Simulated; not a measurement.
**Band extrema and thermoelectric coefficients of AlN (4H polytype, cell built by hand)**

How do electrons and holes move in AlN (4H polytype, cell built by hand)? Find the band edges, their curvature and the transport coefficients against doping.

Calculated with an electronic-structure code; DFT r2SCAN, scalar-relativistic, plane waves, PAW; PAW set soft_1.

### Step 1. Starting point

The structure is hexagonal, space group P6_3mc (No. 186). The conventional cell has a = 3.112 Å, b = 3.112 Å, c = 10.164 Å, α = 90.00°, β = 90.00°, γ = 120.00°. Nearest to Al lie 4 N at 1.91 Å. Nearest to N lie 4 Al at 1.91 Å. Nearest to N lie 4 Al at 1.91 Å. Farther neighbours and most contacts between anions are not listed.

As a file:

```xyz
8
Lattice="3.1120 0.0000 0.0000 -1.5560 2.6951 0.0000 0.0000 0.0000 10.1637" Properties=species:S:1:pos:R:3 pbc="T T T"
Al    1.5560    0.8984    0.0000
Al    0.0000    0.0000    2.5409
Al    0.0000    1.7967    5.0819
Al    0.0000    0.0000    7.6228
N     1.5560    0.8984    1.9057
N     0.0000    0.0000    4.4466
N     0.0000    1.7967    6.9876
N     0.0000    0.0000    9.5285
```

### Step 2. A first look on a coarse mesh

A cheap first run: it tells metal from semiconductor and sets the mesh and the occupations of what follows.

The input, input.yaml:

```yaml
crystal:
  lattice:
    - [3.112, 0.0, 0.0]
    - [-1.556, 2.695071, 0.0]
    - [0.0, 0.0, 10.163749]
  atoms:
    - { symbol: Al, position: [0.666667, 0.333333, 0.0] }
    - { symbol: Al, position: [0.0, 0.0, 0.25] }
    - { symbol: Al, position: [0.333333, 0.666667, 0.5] }
    - { symbol: Al, position: [0.0, 0.0, 0.75] }
    - { symbol: "N", position: [0.666667, 0.333333, 0.1875] }
    - { symbol: "N", position: [0.0, 0.0, 0.4375] }
    - { symbol: "N", position: [0.333333, 0.666667, 0.6875] }
    - { symbol: "N", position: [0.0, 0.0, 0.9375] }
kpoints:
  mp_grid: { grid: [6, 6, 2] }
hamiltonian:
  xc: r2scan
  pseudopotentials: { kind: paw, paw: { folder: soft_1 } }
scf:
  occupations: { method: gaussian, width: 0.1 }
output:
  forces: true
  stress: true
  eigenvalues: true
basis:
  ecutwfc: 600.0
```

Launch:

```sh
> dft run input.yaml --threads 4 --pin off --max-ram 10240MiB --backend cpu --events-out ev --progress --plain --runs-dir out
```

Numbers of over 12 decimals in the logs are rounded to 6 here.

What it wrote:

```text
Warning: the atoms were moved onto the symmetric positions of the space group found under crystal.symmetry.tolerance 1.0e-5 (fractional; no operation is sought that the atoms, as they stand in a round, miss by more than twice it, and no atom is moved by as much as it), and the run uses the moved positions. Before a round's move an operation carried an atom to 3.11e-6 Å from where it should land, the largest such dist [...]
Engine: dft, x86_64-unknown-linux-gnu
Pseudopotentials: kind: paw
Pseudopotential: Al, paw, valence charge 3, recommended cutoff 500 eV (meta_gga), soft_1/Al.paw
Pseudopotential: N, paw, valence charge 5, recommended cutoff 500 eV (meta_gga), soft_1/N.paw
Functional definition: r2SCAN
  parameter k0 = 0.174
  parameter k1 = 0.065
  parameter a1 = 4.9479
  exchange = r2scan_x(k0 = k0, k1 = k1, a1 = a1)
  correlation = r2scan_c
Crystal: 8 atoms, lattice volume = 85.244 Å³
Basis set: ecut = 600 eV, 2837 PW (Γ), exchange–correlation on 100×100×360 points (64 copies of the dense FFT grid, shifted against one another)
Bands: 24, of which v1, the nominal top of the filled ones, is band 16 counted from 1 (15 counted from 0)
Symmetry: 12 space group operations
Space group: P63mc (ITA 186), of the structure as read, at distance tolerance 4.4e-5 Å
k-points: 14 of 72
Non-local potential: Al, projectors of the file, l = 0: 2, l = 1: 2, l = 2: 1
Non-local potential: N, projectors of the file, l = 0: 2, l = 1: 2, l = 2: 1
PAW form: soft (Blöchl's): semilocal exchange-correlation on the pseudo side does not see the compensation charge
PAW frozen core: Al, regenerated for the run's functional (the file was generated under x = pbe(κ = 0.804, μ = 0.219515), c = pbe(β = 0.066725))
PAW frozen core: N, regenerated for the run's functional (the file was generated under x = pbe(κ = 0.804, μ = 0.219515), c = pbe(β = 0.066725))
PAW one-centre angular grid: Al, 302 points (default); XC on 160 Gauss nodes
PAW one-centre angular grid: N, 302 points (default); XC on 160 Gauss nodes
Initial density: superposition of atomic densities (chi_scale 0.1, normalization cell, long waves kept (reshape's long-wave potential 0.00 eV rms))
Initial wavefunctions: pseudopotential atomic-orbital guess
Functional: x = r2scan, c = r2scan; τ floored in thin density (d = 2e-4 eV/Å³)
SCF iter   1: F=—  HF=-3717.787595 eV  |F-HF|=—  |Δ(HF+E_count)|=         —  Δρ=1.31e-1  dr2=1.83e1  dr2_τ=2.08e0  ethr=3.10e-3  ⟨swp⟩=6.9  Hψ=1828  notcnv=0
preconditioner: auto → none  [insulator: Δε(μ)=5.498 eV  Ē_g=15.057 eV  σ=0.100 eV  W_gap=1.00  n_scr=6 (ndim 8)  ℏωp=22.8 eV  f_vac=0.000  D(μ)=0.00/eV (n_scr^D=0)  ε∞_Penn≈3.3]
SCF iter   2: F=—  HF=-3713.938007 eV  |F-HF|=—  |Δ(HF+E_count)|=    3.85e0  Δρ=6.51e-2  dr2=1.83e0  dr2_τ=8.15e-1  ethr=3.10e-3  ⟨swp⟩=3.0  Hψ=902  notcnv=0  defer=44
SCF iter   3: F=—  HF=-3713.797248 eV  |F-HF|=—  |Δ(HF+E_count)|=   1.41e-1  Δρ=2.37e-2  dr2=2.58e-1  dr2_τ=1.43e-2  ethr=3.10e-3  ⟨swp⟩=2.2  Hψ=661  notcnv=0  defer=33
automatic band count: iteration 3 solves 23 bands in place of 24: the levels show a gap, and the empty bands left out lie too high to hold charge; the band table lists the bands solved (type scf.n_extra_bands for more)
SCF iter   4: F=—  HF=-3713.814272 eV  |F-HF|=—  |Δ(HF+E_count)|=   1.70e-2  Δρ=1.68e-3  dr2=2.55e-3  dr2_τ=1.16e-4  ethr=8.06e-4  ⟨swp⟩=3.0  Hψ=572  notcnv=0  defer=21
automatic band count: iteration 4 solves 22 bands in place of 23: the levels show a gap, and the empty bands left out lie too high to hold charge; the band table lists the bands solved (type scf.n_extra_bands for more)
SCF iter   5: F=—  HF=-3713.813887 eV  |F-HF|=—  |Δ(HF+E_count)|=   3.85e-4  Δρ=6.46e-4  dr2=4.11e-4  dr2_τ=1.10e-5  ethr=7.98e-6  ⟨swp⟩=2.4  Hψ=479  notcnv=0  defer=21
SCF iter   6: F=—  HF=-3713.813782 eV  |F-HF|=—  |Δ(HF+E_count)|=   1.05e-4  Δρ=1.90e-4  dr2=2.68e-5  dr2_τ=2.52e-6  ethr=1.28e-6  ⟨swp⟩=2.1  Hψ=452  notcnv=0  defer=21
SCF iter   7: F=—  HF=-3713.813782 eV  |F-HF|=—  |Δ(HF+E_count)|=   4.87e-7  Δρ=7.86e-5  dr2=7.02e-6  dr2_τ=6.84e-7  ethr=8.37e-8  ⟨swp⟩=2.0  Hψ=491  notcnv=0  defer=21
SCF iter   8: F=-3713.813780 eV  HF=-3713.813780 eV  |F-HF|=2.06e-8  |Δ(HF+E_count)|=   1.84e-6  Δρ=1.06e-5  dr2=5.70e-8  dr2_τ=4.66e-9  ethr=3.13e-10  ⟨swp⟩=9.1  Hψ=1668  notcnv=0
SCF 1 converged in 8 iterations: F = -3713.813780 eV  dr2 = 5.70e-8
  greatest PAW one-centre occupation: 0.796 electrons in one spin orbital (limit 2), on the N atom at site 7 (counted from 0), in its partial waves of l = 0
SCF converged after 8 iterations
Free energy (F): -3713.813780 eV
Harris-Foulkes:  -3713.813780 eV  (|F-HF|=2.06e-8)
Internal energy: -3713.813780 eV  (E = F + TS)
E sigma→0 (E₀):  -3713.813780 eV
Fermi energy:    8.822795 eV
--- Per-component energies (eV) ---
  E_band       = 39.617611
  E_kinetic    = 627.168408
  E_local      = -849.799736  (includes V_loc(G=0)·N_el)
  E_nonlocal   = 173.521934
  E_hartree    = 315.595504
  E_xc         = -383.969860
  E_vxc        = -469.936636  (∫ρ·V_xc dr)
  E_paw        = -2419.241876  (= ΣΔE_a)
  E_vpaw       = -97.651919  (= ΣTr[D̂ρ^β])
  E_aug_tail   = 0.000071  (compensation charges beyond the density's cutoff)
  E_vtau       = 25.130742  (kinetic-family band-sum trace: ∫τ·v_τ [+ j·A + Jᵃ·Aᵃ] dr)
  E_ewald      = -1176.729533
  E_core_change = -0.358692  (= ΣΔE_core)
  E_smearing   = -0.000000  (= −TS)
  E_closure    = 0.000000  (closes the sum)
  Σ components = -3713.813780   (vs F -3713.813780, Δ=0.00e0)
--- Forces (eV/Å), atoms counted from 1 ---
  atom   1  Al     0.00000000    -0.00000000     0.04583486
  atom   2  Al     0.00000000     0.00000000    -0.27134193
  atom   3  Al    -0.00000000     0.00000000     0.04583486
  atom   4  Al     0.00000000    -0.00000000    -0.27134193
  atom   5  N      0.00000000     0.00000000     0.11667261
  atom   6  N     -0.00000000    -0.00000000     0.10880151
  atom   7  N      0.00000000     0.00000000     0.11667261
  atom   8  N      0.00000000     0.00000000     0.10880151
  max |Σ_I F_I| component: 6.59e-5 eV/Å
--- Stress (GPa, compression-positive) ---
       -3.949930      -0.000000      -0.000000
        0.000000      -3.949930      -0.000000
        0.000000      -0.000000      -5.680971
  P = ⅓ Tr σ = -4.5269 GPa (-45.269 kbar)
--- Band table (eV; the first three rows and the last of 14) ---
  k-point 0: bands = [... 12 lower, 6.2648, 6.4819, 6.4993, 6.4993, 11.1914, 13.4323, 13.7284, 14.2852, ... 2 higher]
  k-point 1: bands = [... 12 lower, 6.4161, 6.4161, 6.4161, 6.4161, 12.1596, 12.1596, 14.2299, 14.2299, ... 2 higher]
  k-point 2: bands = [... 12 lower, 5.9017, 5.9963, 6.3487, 6.4152, 12.5243, 13.7799, 14.1238, 15.3966, ... 2 higher]
  k-point 13: bands = [... 12 lower, 5.0921, 5.0921, 5.2443, 5.2443, 12.7648, 12.7648, 14.8295, 14.8295, ... 2 higher]
```

Elapsed: 9.3 s, on 4 threads of Intel Xeon at 2.50GHz (Skylake/Cascade Lake), shared host; peak memory 0.56 GiB.

The column dr2 measures how far the density is from self-consistency, as an energy; F and HF (Harris–Foulkes) agree once it is small.

A gap read on the k-mesh alone can miss the band edges.

Numbers from this step:

```
free energy                         : -3713.8138 eV
pressure                            : -4.527 GPa
energy per atom                     : -464.2267 eV
volume per atom                     : 10.66 Å³/atom
VBM k                               : 0, 0, 0
CBM k                               : 0, -0.5, 0
gap on the ground-state mesh        : 4.648 eV
direct gap on the ground-state mesh : 4.692 eV
```

Force by atom:

```csv
atom,x (eV/Å),y (eV/Å),z (eV/Å),size
Al1,0.000,0.000,0.046,0.046
Al2,0.000,0.000,-0.271,0.271
Al3,0.000,0.000,0.046,0.046
Al4,0.000,0.000,-0.271,0.271
N5,0.000,0.000,0.117,0.117
N6,0.000,0.000,0.109,0.109
N7,0.000,0.000,0.117,0.117
N8,0.000,0.000,0.109,0.109
```

The cell starts stretched (-4.5 GPa), and the mesh shows a gap of 4.65 eV.

(Part 1 of 3 ends here.)

[Launcher and loader lines and one remark on files are left out of these logs.]

[Logs are printed without paths, hosts, clocks, repeated set-up lines and the standing remarks that a program may print on its own settings, such as how far it seeks lower states.]

[Hosts, paths, dates, database ids (printed as entryN), source tags and the programs' standing remarks are cut or masked in the printed files.]
